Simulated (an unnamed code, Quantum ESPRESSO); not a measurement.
## Complex bands of LiH, rock salt type, lattice constant set to 4.08 Å

It takes space group Fm-3m (No. 225, cubic). The conventional cell has a = 4.080 Å, b = 4.080 Å, c = 4.080 Å, α = 90.00°, β = 90.00°, γ = 90.00°. Nearest to Li lie 6 H at 2.04 Å. Nearest to H lie 6 Li at 2.04 Å. Farther neighbours are not listed.

```xyz
4
Lattice="2.8850 0.0000 0.0000 0.0000 2.8850 0.0000 0.0000 0.0000 4.0800" Properties=species:S:1:pos:R:3 pbc="T T T"
Li    0.0000    0.0000    0.0000
H     1.4425    1.4425    0.0000
Li    1.4425    1.4425    2.0400
H     0.0000    0.0000    2.0400
```

- method: plane-wave DFT, PBE, SG15 norm-conserving pseudopotentials (and 2 further levels or steps)
- program: Quantum ESPRESSO 7.5 and the unnamed code
- settings of one run: cutoff 60 Ry, fixed occupations, nbnd 8, SCF threshold 1.00e-9 Ry, sg15-pbe-1.2 potentials, 8×8×6 k-mesh
- notes: A semilocal gap is too small, often by a third to a half and by more in narrow-gap crystals, so real barriers decay faster.
- gap on the SCF mesh: 3.03 eV
- smallest κ at mid-gap among the four k points, at the zone centre: 0.165 Å⁻¹
- peak of the smallest κ in the stop band at the zone centre: 0.166 Å⁻¹
- peak of the smallest κ in the stop band at (1/4, 0): 0.301 Å⁻¹
- energy of the peak at the zone centre, over the highest filled level: 1.38 eV
- peak at the zone centre by the unnamed code: 0.166 Å⁻¹

With a gap of 3.03 eV on the mesh, the smallest κ at mid-gap among the four k points, at the zone centre is 0.165 Å⁻¹ (PBE, SG15 norm-conserving). For a barrier with the Fermi level at mid-gap the slowest state found, at the zone centre, loses a factor of ten in probability every 7.0 Å or so.

## Complex bands of LiF, rock salt type, lattice constant set to 4.148 Å

It takes space group Fm-3m (No. 225, cubic). Conventional cell: a = 4.148 Å, b = 4.148 Å, c = 4.148 Å, α = 90.00°, β = 90.00°, γ = 90.00°. Li has 6 F at 2.07 Å nearest. Nearest to F lie 6 Li at 2.07 Å. Farther neighbours and most contacts between anions are not listed.

```xyz
4
Lattice="2.9331 0.0000 0.0000 0.0000 2.9331 0.0000 0.0000 0.0000 4.1480" Properties=species:S:1:pos:R:3 pbc="T T T"
Li    0.0000    0.0000    0.0000
F     1.4665    1.4665    0.0000
Li    1.4665    1.4665    2.0740
F     0.0000    0.0000    2.0740
```

| Property | Result |
| --- | --- |
| method | plane-wave DFT, LDA, GBRV ultrasoft pseudopotentials (and 2 further levels or steps) |
| program | Quantum ESPRESSO 7.5 and the unnamed code |
| settings of one run | cutoff 40 Ry, fixed occupations, nbnd 14, SCF threshold 1.00e-9 Ry, gbrv-lda-1.5 potentials, 8×8×6 k-mesh |
| notes | The structure was built from a prototype and need not be the compound’s stable phase. A semilocal gap is too small, often by a third to a half and by more in narrow-gap crystals, so real barriers decay faster. |
| gap on the SCF mesh | 8.07 eV |
| smallest κ at mid-gap among the four k points, at (1/2, 0) | 0.704 Å⁻¹ |
| peak of the smallest κ in the stop band at the zone centre | 0.819 Å⁻¹ |
| energy of the peak at the zone centre, over the highest filled level | 3.36 eV |
| peak at the zone centre by the unnamed code | 0.823 Å⁻¹ |

With a gap of 8.07 eV on the mesh, the smallest κ at mid-gap among the four k points, at (1/2, 0) is 0.704 Å⁻¹ (LDA, GBRV ultrasoft). For a barrier with the Fermi level at mid-gap the slowest state found, at (1/2, 0), loses a factor of ten in probability every 1.6 Å or so.

Measured cost of this study's runs, whether or not they are used above (4 atoms), on shared hosts:

| program | run | level | formula | k-mesh | cutoff | hardware | wall time |
| --- | --- | --- | --- | --- | --- | --- | --- |
| unnamed code | SCF and transmission | LDA | LiF | 8×8×6 | 420 eV | 2 threads of Arm Neoverse N1 | 8.2 s |
| unnamed code | SCF and transmission | PBE | LiH | 8×8×6 | 420 eV | 2 threads of Arm Neoverse N1 | 8.5 s |

Each time is that of one step. Some steps read the files of earlier runs, which need not all be listed here.

[Logs are printed without paths, hosts, clocks, repeated set-up lines and the standing remarks that a program may print on its own settings, such as how far it seeks lower states.]

[Hosts, paths, dates, database ids (printed as entryN), source tags and the programs' standing remarks are cut or masked in the printed files.]

[Maps of the electrostatic potential energy from the unnamed code leave out the sawtooth potential of an applied field or a dipole correction, so their vacuum need not be flat; planar profiles and work functions include it.]
